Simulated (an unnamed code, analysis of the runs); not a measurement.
# linear Te chain: one bond drawn out, part 3 of 4

Aim: how does the conductance of a linear Te chain fall as one bond is opened?

unnamed code; DFT PBE, plane waves, PAW; relaxation of a chain's period (the session's first sound run).

So far, conductance of the junction (G₀): step 4 (the open system, stretch of the bond -0.2 Å) 2.95; step 5 (stretch of the bond 0.3 Å) 2.85; step 7 (stretch of the bond 0.7 Å) 2.13; step 8 (stretch of the bond 1.2 Å) 0.943.

## (9) The open system, stretch of the bond 1.8 Å

Level of this step: DFT PBE, plane waves, PAW; transmission of a junction in a chain (unnamed code).

The bond is now opened by 1.8 Å, the other bonds kept.

The cell differs from the one that the last finished run ended in (c 34.230 → 34.830 Å).

input.yaml reads:

```yaml
crystal:
  lattice:
    - [7.5, 0.0, 0.0]
    - [0.0, 7.5, 0.0]
    - [0.0, 0.0, 34.8302853821]
  atoms:
    - { symbol: Te, position: [0.5, 0.5, 0.0] }
    - { symbol: Te, position: [0.5, 0.5, 0.079026736] }
    - { symbol: Te, position: [0.5, 0.5, 0.158053473] }
    - { symbol: Te, position: [0.5, 0.5, 0.237080209] }
    - { symbol: Te, position: [0.5, 0.5, 0.316106946] }
    - { symbol: Te, position: [0.5, 0.5, 0.395133682] }
    - { symbol: Te, position: [0.5, 0.5, 0.525839582] }
    - { symbol: Te, position: [0.5, 0.5, 0.604866318] }
    - { symbol: Te, position: [0.5, 0.5, 0.683893054] }
    - { symbol: Te, position: [0.5, 0.5, 0.762919791] }
    - { symbol: Te, position: [0.5, 0.5, 0.841946527] }
    - { symbol: Te, position: [0.5, 0.5, 0.920973264] }
kpoints:
  mp_grid: { grid: [1, 1, 4] }
scf:
  occupations: { method: fermi_dirac, width: 0.05 }
hamiltonian:
  xc: pbe
output:
  transmission:
    e_range: [-2, 2]
    de: 0.035
    kmesh: [1, 1]
    reduced_basis: true
    leads: [[11, 0]]
  dos: { projected: true, e_range: [-4, 3] }
  write_potential: true
  write_density: true
  volumetric_format: npy
  elf: true
```

On the command line:

```
$ dft run input.yaml --threads 4 --pin off --max-ram 8192MiB --backend cpu --events-out ev --progress --plain --runs-dir out
```

Numbers of over 12 decimals in the logs are rounded to 6 here.

Log:

```text
[...]
Crystal: 12 atoms, lattice volume = 1959.204 Å³
Basis set: ecut = 420 eV, 38389 PW (Γ)
Bands: 116, of which v1, the nominal top of the filled ones, is band 96 counted from 1 (95 counted from 0)
Symmetry: 16 space group operations
[...]
k-points: 3 of 4
[...]
basis      : 497 plane waves across, 44 finite elements along
  points     : 1, standing for a mesh of 1 x 1
[...]
filled         : 30.1 meV over the level at which it is neutral
    channels       : 3.000000e0 a spin
[...]
junction   : crystal 0 to crystal 0, -0.68 to 31.40 Å
    transmission   : 2.378654e-1 a spin
[...]
conductance    : 3.2583e13 S/m² at 300 K (3.2584e13 on every other energy)
[...]
resistance     : 2.8271e-2 Ω µm² beyond half of each lead's own
[key lines of the parts left out:]
SCF converged after 9 iterations
Free energy (F): -83751.061485 eV
Fermi energy:    -2.376819 eV
```

The job ended after 37 s (4 threads of Arm Neoverse V2, shared host; peak memory 3.3 GiB; 2.3 min of CPU time).

The conductance is 0.237 G₀, with 3 channels a spin open in the lead. The conductance is 0.25 times that of the last run that gave one. The lead's Hamiltonian steps by 92.9 meV, which the program calls too much for a lead. The largest term of the program's error estimate is 17 %.

## (10) Conductance and thermopower from T(E)

This step: Landauer integrals over the computed T(E), interpolated linearly between its energies (analysis of the runs above).

Numbers from this step:

* conductance at 300 K, interpolated from T(E): 0.2363 G₀
* thermopower at 300 K: -6.259 μV/K
* Lorenz number over L0: 0.9663

T(E) held rigid; rough near sharp steps of T(E). Table of conductance at 300 K by shift of the leads' level:

```tsv
shift of the leads' level (eV)	conductance at 300 K (G₀)
-1.65	0.0563
-1.55	0.0598
-1.40	0.0653
-1.30	0.0694
-1.20	0.0741
-1.10	0.0797
-0.95	0.0892
-0.85	0.0957
-0.75	0.102
-0.65	0.109
-0.50	0.121
-0.40	0.133
-0.30	0.151
-0.15	0.191
-0.05	0.223
0.05	0.244
0.15	0.236
0.30	0.191
0.40	0.167
0.50	0.155
0.65	0.154
0.75	0.126
0.85	0.126
0.95	0.130
1.10	0.135
1.20	0.139
1.30	0.142
1.40	0.146
1.55	0.151
1.65	0.155
```

T(E) held rigid; rough near sharp steps of T(E). Thermopower at 300 K against shift of the leads' level:

```tsv
shift of the leads' level (eV)	thermopower at 300 K (μV/K)
-1.65	-4.75
-1.55	-4.35
-1.40	-4.30
-1.30	-4.65
-1.20	-5.11
-1.10	-5.44
-0.95	-5.35
-0.85	-4.97
-0.75	-4.68
-0.65	-4.79
-0.50	-6.16
-0.40	-7.95
-0.30	-10.2
-0.15	-12.1
-0.05	-9.40
0.05	-2.19
0.15	6.42
0.30	11.3
0.40	7.94
0.50	2.43
0.65	9.67
0.75	5.69
0.85	-1.65
0.95	-1.95
1.10	-1.91
1.20	-1.88
1.30	-1.86
1.40	-1.85
1.55	-1.84
1.65	-1.85
```

The two levels move by half the bias each and T(E) is held rigid. Current from the zero-bias T(E) against bias:

```tsv
bias (V)	current from the zero-bias T(E) (μA)
0.000	0
0.100	1.82
0.200	3.61
0.300	5.31
0.400	6.91
0.500	8.40
0.600	9.78
0.700	11.1
0.800	12.3
0.900	13.4
1.000	14.5
1.100	15.5
1.200	16.6
1.300	17.6
1.400	18.6
1.500	19.5
1.600	20.4
1.700	21.2
1.800	22.1
1.900	22.9
2.000	23.8
```

The thermopower is -6.26 μV/K. The Lorenz ratio is 0.97, where the Wiedemann-Franz law gives 1. Moving the level by up to 0.1 eV either way gives -11 to 2.3 μV/K.

## (11) The open system, stretch of the bond 2.5 Å

This step: DFT PBE, plane waves, PAW; transmission of a junction in a chain (unnamed code).

The bond is now opened by 2.5 Å, the other bonds kept.

The cell differs from the one that the last finished run ended in (c 34.830 → 35.530 Å).

input.yaml reads:

```yaml
crystal:
  lattice:
    - [7.5, 0.0, 0.0]
    - [0.0, 7.5, 0.0]
    - [0.0, 0.0, 35.5302853821]
  atoms:
    - { symbol: Te, position: [0.5, 0.5, 0.0] }
    - { symbol: Te, position: [0.5, 0.5, 0.077469791] }
    - { symbol: Te, position: [0.5, 0.5, 0.154939582] }
    - { symbol: Te, position: [0.5, 0.5, 0.232409373] }
    - { symbol: Te, position: [0.5, 0.5, 0.309879164] }
    - { symbol: Te, position: [0.5, 0.5, 0.387348955] }
    - { symbol: Te, position: [0.5, 0.5, 0.535181254] }
    - { symbol: Te, position: [0.5, 0.5, 0.612651045] }
    - { symbol: Te, position: [0.5, 0.5, 0.690120836] }
    - { symbol: Te, position: [0.5, 0.5, 0.767590627] }
    - { symbol: Te, position: [0.5, 0.5, 0.845060418] }
    - { symbol: Te, position: [0.5, 0.5, 0.922530209] }
kpoints:
  mp_grid: { grid: [1, 1, 4] }
scf:
  occupations: { method: fermi_dirac, width: 0.05 }
hamiltonian:
  xc: pbe
output:
  transmission:
    e_range: [-2, 2]
    de: 0.035
    kmesh: [1, 1]
    reduced_basis: true
    leads: [[11, 0]]
  dos: { projected: true, e_range: [-4, 3] }
  write_potential: true
  write_density: true
  volumetric_format: npy
```

Log:

```text
[...]
Crystal: 12 atoms, lattice volume = 1998.579 Å³
Basis set: ecut = 420 eV, 39127 PW (Γ)
Bands: 116, of which v1, the nominal top of the filled ones, is band 96 counted from 1 (95 counted from 0)
Symmetry: 16 space group operations
[...]
k-points: 3 of 4
[...]
basis      : 497 plane waves across, 45 finite elements along
  points     : 1, standing for a mesh of 1 x 1
[...]
filled         : 30.4 meV over the level at which it is neutral
    channels       : 3.000000e0 a spin
[...]
junction   : crystal 0 to crystal 0, -0.68 to 32.10 Å
    transmission   : 4.071993e-2 a spin
[...]
conductance    : 5.5893e12 S/m² at 300 K (5.5903e12 on every other energy)
[...]
resistance     : 1.7649e-1 Ω µm² beyond half of each lead's own
[key lines of the parts left out:]
SCF converged after 9 iterations
Free energy (F): -83751.034529 eV
Fermi energy:    -2.426766 eV
```

Wall time 36 s (4 threads); peak memory 3.4 GiB.

The conductance is 0.0406 G₀, with 3 channels a spin open in the lead. The conductance is 0.17 times that of the last run that gave one. The lead's Hamiltonian steps by 94.5 meV, which the program calls too much for a lead. The largest term of the program's error estimate is 19 %.

## (12) The open system, stretch of the bond 3.3 Å

The bond is now opened by 3.3 Å, the other bonds kept.

The cell differs from the one that the last finished run ended in (c 35.530 → 36.330 Å).

input.yaml, the sections that differ from step 11:

```yaml
crystal:
  lattice:
    - [7.5, 0.0, 0.0]
    - [0.0, 7.5, 0.0]
    - [0.0, 0.0, 36.3302853821]
  atoms:
    - { symbol: Te, position: [0.5, 0.5, 0.0] }
    - { symbol: Te, position: [0.5, 0.5, 0.075763891] }
    - { symbol: Te, position: [0.5, 0.5, 0.151527782] }
    - { symbol: Te, position: [0.5, 0.5, 0.227291673] }
    - { symbol: Te, position: [0.5, 0.5, 0.303055564] }
    - { symbol: Te, position: [0.5, 0.5, 0.378819455] }
    - { symbol: Te, position: [0.5, 0.5, 0.545416654] }
    - { symbol: Te, position: [0.5, 0.5, 0.621180545] }
    - { symbol: Te, position: [0.5, 0.5, 0.696944436] }
    - { symbol: Te, position: [0.5, 0.5, 0.772708327] }
    - { symbol: Te, position: [0.5, 0.5, 0.848472218] }
    - { symbol: Te, position: [0.5, 0.5, 0.924236109] }
# kpoints, scf, hamiltonian, output: as in step 11
```

Log:

```text
[...]
Crystal: 12 atoms, lattice volume = 2043.579 Å³
Basis set: ecut = 420 eV, 40017 PW (Γ)
Bands: 116, of which v1, the nominal top of the filled ones, is band 96 counted from 1 (95 counted from 0)
Symmetry: 16 space group operations
[...]
k-points: 3 of 4
[...]
basis      : 497 plane waves across, 46 finite elements along
  points     : 1, standing for a mesh of 1 x 1
[...]
filled         : 30.1 meV over the level at which it is neutral
    channels       : 3.000000e0 a spin
[...]
junction   : crystal 0 to crystal 0, -0.68 to 32.90 Å
    transmission   : 5.369198e-3 a spin
[...]
conductance    : 7.3896e11 S/m² at 300 K (7.3923e11 on every other energy)
[...]
resistance     : 1.3508e0 Ω µm² beyond half of each lead's own
[key lines of the parts left out:]
SCF converged after 9 iterations
Free energy (F): -83751.026263 eV
Fermi energy:    -2.483314 eV
```

Elapsed: 37 s, on 4 threads; peak memory 3.5 GiB.

The conductance is 0.00536 G₀, with 3 channels a spin open in the lead. The conductance is 0.13 times that of the last run that gave one. The lead's Hamiltonian steps by 94.7 meV, which the program calls too much for a lead. The largest term of the program's error estimate is 21 %.

## (13) Transmission between the leads, stretch of the bond 4.2 Å

The bond is now opened by 4.2 Å, the other bonds kept.

The cell differs from the one that the last finished run ended in (c 36.330 → 37.230 Å).

input.yaml, the sections that differ from step 12:

```yaml
crystal:
  lattice:
    - [7.5, 0.0, 0.0]
    - [0.0, 7.5, 0.0]
    - [0.0, 0.0, 37.2302853821]
  atoms:
    - { symbol: Te, position: [0.5, 0.5, 0.0] }
    - { symbol: Te, position: [0.5, 0.5, 0.073932385] }
    - { symbol: Te, position: [0.5, 0.5, 0.147864769] }
    - { symbol: Te, position: [0.5, 0.5, 0.221797154] }
    - { symbol: Te, position: [0.5, 0.5, 0.295729539] }
    - { symbol: Te, position: [0.5, 0.5, 0.369661924] }
    - { symbol: Te, position: [0.5, 0.5, 0.556405692] }
    - { symbol: Te, position: [0.5, 0.5, 0.630338076] }
    - { symbol: Te, position: [0.5, 0.5, 0.704270461] }
    - { symbol: Te, position: [0.5, 0.5, 0.778202846] }
    - { symbol: Te, position: [0.5, 0.5, 0.852135231] }
    - { symbol: Te, position: [0.5, 0.5, 0.926067615] }
# kpoints, scf, hamiltonian, output: as in step 12
```

Log:

```text
[...]
Crystal: 12 atoms, lattice volume = 2094.204 Å³
Basis set: ecut = 420 eV, 41005 PW (Γ)
Bands: 116, of which v1, the nominal top of the filled ones, is band 96 counted from 1 (95 counted from 0)
Symmetry: 16 space group operations
[...]
k-points: 3 of 4
[...]
basis      : 497 plane waves across, 47 finite elements along
  points     : 1, standing for a mesh of 1 x 1
[...]
filled         : 30.0 meV over the level at which it is neutral
    channels       : 3.000000e0 a spin
[...]
junction   : crystal 0 to crystal 0, -0.68 to 33.80 Å
    transmission   : 5.529056e-4 a spin
[...]
conductance    : 7.6317e10 S/m² at 300 K (7.6360e10 on every other energy)
[...]
resistance     : 1.3101e1 Ω µm² beyond half of each lead's own
[key lines of the parts left out:]
SCF converged after 9 iterations
Free energy (F): -83751.023913 eV
Fermi energy:    -2.545144 eV
```

The job ended after 38 s (4 threads; peak memory 3.5 GiB; 2.3 min of CPU time).

Table of transmission, one spin by energy, zero at the Fermi level:

```tsv
energy (eV)	transmission, one spin
-2.000	5.7e-5
-1.895	6.4e-5
-1.790	7.1e-5
-1.685	8.0e-5
-1.615	8.6e-5
-1.510	9.5e-5
-1.405	1.1e-4
-1.300	1.2e-4
-1.195	1.3e-4
-1.090	1.5e-4
-0.985	1.6e-4
-0.915	1.8e-4
-0.810	2.0e-4
-0.705	2.2e-4
-0.600	2.5e-4
-0.495	2.8e-4
-0.390	3.1e-4
-0.285	3.6e-4
-0.215	4.0e-4
-0.110	4.7e-4
-0.005	5.5e-4
0.100	6.1e-4
0.205	6.3e-4
0.310	6.3e-4
0.415	6.6e-4
0.485	6.9e-4
0.590	7.5e-4
0.695	7.7e-4
0.800	8.6e-4
0.905	9.5e-4
1.010	0.00106
1.115	0.00117
1.185	0.00126
1.290	0.00140
1.395	0.00156
1.500	0.00175
1.605	0.00195
1.710	0.00219
1.815	0.00246
1.885	0.00266
```

The conductance is 5.5e-4 G₀, with 3 channels a spin open in the lead. The conductance is 0.10 times that of the last run that gave one. The lead's Hamiltonian steps by 94.7 meV, which the program calls too much for a lead. The largest term of the program's error estimate is 23 %.

## (14) Comparing the runs

Times are for 4 threads of Arm Neoverse V2, shared host. The runs compared:

```tsv
no.	stretch of the bond (Å)	conductance at 300 K (G₀)	time	memory (GiB)
1	-0.2	2.948	29 s	3.1
2	0.3	2.849	34 s	3.2
3	0.7	2.125	36 s	3.2
4	1.2	0.9434	35 s	3.3
5	1.8	0.2365	37 s	3.3
6	2.5	0.04058	36 s	3.4
7	3.3	0.005365	37 s	3.5
8	4.2	5.54e-4	38 s	3.5
```

The runs together. Table of transmission by energy, zero at the Fermi level:

```tsv
energy (eV)	-0.2	0.3	1.2	1.8	3.3	4.2
-2.000	2.52	1.50	0.211	0.0447	7.1e-4	5.7e-5
-1.790	2.72	1.89	0.237	0.0511	8.6e-4	7.1e-5
-1.615	2.77	2.11	0.265	0.0575	0.00101	8.6e-5
-1.405	2.81	2.28	0.295	0.0650	0.00120	1.1e-4
-1.195	2.85	2.43	0.333	0.0743	0.00144	1.3e-4
-0.985	2.87	2.54	0.387	0.0869	0.00175	1.6e-4
-0.810	2.88	2.59	0.434	0.0983	0.00206	2.0e-4
-0.600	2.90	2.65	0.487	0.112	0.00248	2.5e-4
-0.390	2.92	2.73	0.575	0.134	0.00306	3.1e-4
-0.215	2.94	2.80	0.720	0.171	0.00388	4.0e-4
-0.005	2.95	2.85	0.949	0.238	0.00537	5.5e-4
0.030	2.95	2.85	0.969	0.245	0.00557	5.8e-4
0.065	2.95	2.85	0.977	0.248	0.00572	6.0e-4
0.205	2.94	2.83	0.878	0.223	0.00567	6.3e-4
0.415	2.91	2.71	0.608	0.163	0.00528	6.6e-4
0.590	2.86	2.58	0.540	0.155	0.00569	7.5e-4
0.800	0.968	0.928	0.355	0.125	0.00590	8.6e-4
1.010	0.967	0.928	0.363	0.132	0.00688	0.00106
1.185	0.966	0.928	0.369	0.138	0.00783	0.00126
1.395	0.966	0.927	0.376	0.146	0.00916	0.00156
1.605	0.965	0.926	0.382	0.153	0.0108	0.00195
1.815	0.964	0.926	0.388	0.162	0.0127	0.00246
```

## (15) Fit

This step: exponential fit of the tunnelling conductance (analysis of the runs above).

A straight line through the logarithm tests for exponential decay.

Table of conductance of the junction by stretch of one bond:

```tsv
stretch of one bond (Å)	conductance of the junction (G₀)
1.800	0.237
2.500	0.0406
3.300	0.00536
4.200	5.5e-4
```

Least-squares line through the logarithm of the conductance of the junction (ln values against stretch of one bond). The fit:

```tsv
slope	intercept	r.m.s. residual	points
-2.524	3.103	0.001635	4
```

By hand, from the two widest gaps: β = ln(0.00536 / 5.5e-4) / 0.9 Å = 2.52 per Å. With G ∝ exp(−2κd), κ = 1.261 Å⁻¹, and a flat barrier of ħ²κ²/2m = 3.81 eV·Å² × κ² = 6.06 eV would give it.

## (16) A varied input

This step: DFT PBE, plane waves, PAW; transmission of a junction in a chain; changed: hamiltonian.dispersion = "d3bjatm", kpoints.mp_grid.grid = [1, 1, 5], total_charge = 1 (unnamed code).

The atoms of the transmission run (1.2 Å) are kept and the input is varied, to see whether the result depends on it.

input.yaml, the sections that differ from step 13:

```yaml
crystal:
  lattice:
    - [7.5, 0.0, 0.0]
    - [0.0, 7.5, 0.0]
    - [0.0, 0.0, 34.2302853821]
  atoms:
    - { symbol: Te, position: [0.5, 0.5, 0.0] }
    - { symbol: Te, position: [0.5, 0.5, 0.080411944] }
    - { symbol: Te, position: [0.5, 0.5, 0.160823887] }
    - { symbol: Te, position: [0.5, 0.5, 0.241235831] }
    - { symbol: Te, position: [0.5, 0.5, 0.321647775] }
    - { symbol: Te, position: [0.5, 0.5, 0.402059719] }
    - { symbol: Te, position: [0.5, 0.5, 0.517528338] }
    - { symbol: Te, position: [0.5, 0.5, 0.597940281] }
    - { symbol: Te, position: [0.5, 0.5, 0.678352225] }
    - { symbol: Te, position: [0.5, 0.5, 0.758764169] }
    - { symbol: Te, position: [0.5, 0.5, 0.839176113] }
    - { symbol: Te, position: [0.5, 0.5, 0.919588056] }
kpoints:
  mp_grid: { grid: [1, 1, 5] }
hamiltonian:
  xc: pbe
  dispersion: d3bjatm
total_charge: 1
# scf, output: as in step 13
```

Log:

```text
[...]
Crystal: 12 atoms, lattice volume = 1925.454 Å³
Basis set: ecut = 420 eV, 37683 PW (Γ)
Bands: 115, of which v1, the nominal top of the filled ones, is band 96 counted from 1 (95 counted from 0)
Symmetry: 16 space group operations
[...]
k-points: 3 of 5
[...]
SCF iter   1: F=—  HF=-83750.892303 eV  |F-HF|=—  |Δ(HF+E_count)|=         —  Δρ=9.73e-3  dr2=3.22e1  ethr=1.77e-3  ⟨swp⟩=6.0  Hψ=1276  notcnv=0  defer=3
[...]
SCF iter  12: F=-83749.512715 eV  HF=-83749.512715 eV  |F-HF|=2.43e-8  |Δ(HF+E_count)|=   9.88e-9  Δρ=5.35e-7  dr2=2.80e-8  ethr=5.24e-11  ⟨swp⟩=12.3  Hψ=1032  notcnv=0
SCF 1 converged in 12 iterations: F = -83749.512715 eV  dr2 = 2.80e-8
[...]
transmission: 43 of 258 steps passed
transmission: 86 of 258 steps passed
[...]
transmission: 258 of 258 steps passed
[...]
Second SCF, for the conductance: iteration 1, dr2 9.215e-5 eV
Second SCF, for the conductance: iteration 2, dr2 1.707e-4 eV
Second SCF, for the conductance: iteration 3, dr2 1.876e-5 eV
Second SCF, for the conductance: iteration 4, dr2 5.998e-5 eV
Second SCF, for the conductance: iteration 5, dr2 7.172e-6 eV
Second SCF, for the conductance: iteration 6, dr2 9.717e-7 eV
Second SCF, for the conductance: iteration 7, dr2 1.028e-7 eV
Second SCF, for the conductance: iteration 8, dr2 1.025e-8 eV
transmission: 43 of 258 steps passed
transmission: 86 of 258 steps passed
[...]
transmission: 258 of 258 steps passed
SCF converged after 12 iterations
Free energy (F): -83749.512715 eV
[...]
Internal energy: -83749.398924 eV  (E = F + TS)
E sigma→0 (E₀):  -83749.455820 eV
Entropy (-TS):   -0.113791 eV (-9.483 meV/atom)
Fermi energy:    -2.692102 eV
[...]
--- Band table (eV) ---
  k-point 0: bands = [... 92 lower, -3.0820, -2.8952, -2.8068, -2.8068, -2.3816, -2.3816, -2.1614, -2.1556, ... 15 higher]
  k-point 1: bands = [... 92 lower, -3.1136, -3.0464, -2.7700, -2.7700, -2.4148, -2.4148, -2.1328, -2.1328, ... 15 higher]
  k-point 2: bands = [... 92 lower, -3.1606, -3.1606, -2.7089, -2.7089, -2.4714, -2.4714, -2.1002, -2.1002, ... 15 higher]
--- Transmission ---
  basis      : 497 plane waves across, 43 finite elements along
  points     : 1, standing for a mesh of 1 x 1
  filling    : by a second SCF (8 iterations) under fermi_dirac of width 0.025852 eV on a mesh of 1 x 1 x 9, whose Fermi level is -2.711355 eV
[...]
filled         : 27.9 meV under the level at which it is neutral
    channels       : 3.000000e0 a spin
[...]
junction   : crystal 0 to crystal 0, -0.68 to 30.80 Å
    transmission   : 7.860336e-1 a spin
[...]
conductance    : 1.0841e14 S/m² at 300 K (1.0846e14 on every other energy)
[...]
resistance     : 6.8039e-3 Ω µm² beyond half of each lead's own
```

The job ended after 72 s (4 threads; peak memory 4.6 GiB; 4.5 min of CPU time).

Numbers from this step:

```yaml
energy_at_zero_smearing: -83749.4558 eV
transmission_at_the_energy_nearest_the_fermi_level_one_spin: 0.7860
step_of_the_lead_s_hamiltonian: 51.2 meV
conductance_of_the_junction: 0.7870 G₀
```

[end of part 3 of 4]

[Logs are printed without paths, hosts, clocks, repeated set-up lines and the standing remarks that a program may print on its own settings, such as how far it seeks lower states.]

[Hosts, paths, dates, database ids (printed as entryN), source tags and the programs' standing remarks are cut or masked in the printed files.]
